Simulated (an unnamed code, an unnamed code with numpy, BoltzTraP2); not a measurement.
# CdSnS2 (invented, CuAu-ordered zincblende type): hole mobility, acoustic against temperature, fitted and tested on a withheld row

System: CdSnS2 (invented, CuAu-ordered zincblende type), 1 Cd, 1 Sn and 2 S in the cell, space group P-4m2. Cell as run: a = 4.262, b = 4.262, c = 6.317 Å, angles 90.0, 90.0, 90.0°, 4 atoms. From the study “CdSnS2 (invented, CuAu-ordered zincblende type): polar coupling, polarons and model mobilities”.

Method: DFT PBEsol, scalar-relativistic, plane waves, PAW (unnamed code). Settings shared by all rows: cutoff 420 eV. The relaxation-time mobilities include in-scattering, computed again from the inputs after a first pass without it. The continuum model cannot tell whether a carrier traps itself on a few atoms, as holes do in many halides and oxides. Two models stand side by side: the polaron model dresses the carrier and counts polar modes alone, while the relaxation-time model keeps the bare mass and adds acoustic and impurity scattering, so their mobilities need not agree. Hellwarth's formula also reads low where kT is well under the phonon energy, by about 3kT/2ħω. These are closed-form models on parabolic, isotropic bands, good for trends.

Models at n = N_ionised = 1e16 cm^-3; no intervalley or optical deformation scattering.

Results; the value marked ? is withheld:

```tsv
temperature (K)	hole mobility, acoustic (cm²/Vs)
100	1160
150	629
200	409
300	222
400	144
500	?
700	62
```

Fit the rows given and predict the hole mobility, acoustic at temperature = 500 K.

**Law.** Phonon-limited mobilities often follow a power of the temperature over a limited range, a straight line of ln μ against ln T. Only rows from 200 K up are used. In symbols, ln μ = c0 + c1 ln T, with hole mobility, acoustic in cm²/Vs.

**Fit.** Least squares on 4 rows: the means are 5.88617 for ln T and 5.12833 for ln μ; the sums about the means are Sxx = 0.832076 and Sxy = -1.25297. So c1 = Sxy/Sxx = -1.5058 and c0 = 5.12833 − c1 × 5.88617 = 13.992.

```tsv
temperature (K)	ln T	ln μ	computed	fit	computed − fit
200	5.2983	6.0137	409	409.0	0.0
300	5.7038	5.4027	222	222.1	-0.1
400	5.9915	4.9698	144	144.0	0.0
700	6.5511	4.1271	62	62.0	0.0
```

The exponent is c1 = -1.51, so μ goes as T^-1.5 over this range. This recovers the T^(−3/2) law that the deformation-potential formula has built in.

**Prediction.** At temperature = 500 K, ln T = 6.2146, the fit gives ln μ = 4.6341, so the law predicts 102.9 cm²/Vs. The computed value is 103 cm²/Vs, within one unit of its last digit of the prediction. The row lies between fitted rows, so this is an interpolation.

Measured cost of this study's runs, whether or not they are used above (PBEsol, CdSnS2, 4 atoms), all on 2 threads of Arm Neoverse V2, shared host:

| program | run | k-mesh | cutoff | dense mesh | runs | wall time |
| --- | --- | --- | --- | --- | --- | --- |
| unnamed code | SCF | 4×4×4 | 420 eV | – | 1 | 2.2 s |
| unnamed code | cell relaxation | 6×6×4 | 420 eV | – | 1 | 16 s |
| unnamed code | cell relaxation | 8×8×6 | 420 eV | – | 2 | 25 to 52 s each |
| unnamed code | SCF, dense-mesh levels and bands, from a saved state | 8×8×6 | 420 eV | 14×14×10 | 1 | 41 s |
| unnamed code | SCF and states at listed k-points, from a saved state | 8×8×6 | 420 eV | – | 3 | 9.8 to 42 s each |
| BoltzTraP2 | BoltzTraP2 interpolation and integration | – | – | 14×14×10 | 1 | 3.9 s |
| unnamed code | relaxation of atoms and states at listed k-points | 6×6×6 | 420 eV | – | 6 | 12 to 36 s each |
| unnamed code | SCF | 6×6×6 | 420 eV | – | 3 | 5.2 to 10 s each |
| unnamed code | DFPT phonons | 8×8×6 | 420 eV | – | 1 | 5.3 min |

[Launcher and loader lines and one remark on files are left out of these logs.]

[Logs are printed without paths, hosts, clocks, repeated set-up lines and the standing remarks that a program may print on its own settings, such as how far it seeks lower states.]

[Hosts, paths, dates, database ids (printed as entryN), source tags and the programs' standing remarks are cut or masked in the printed files.]
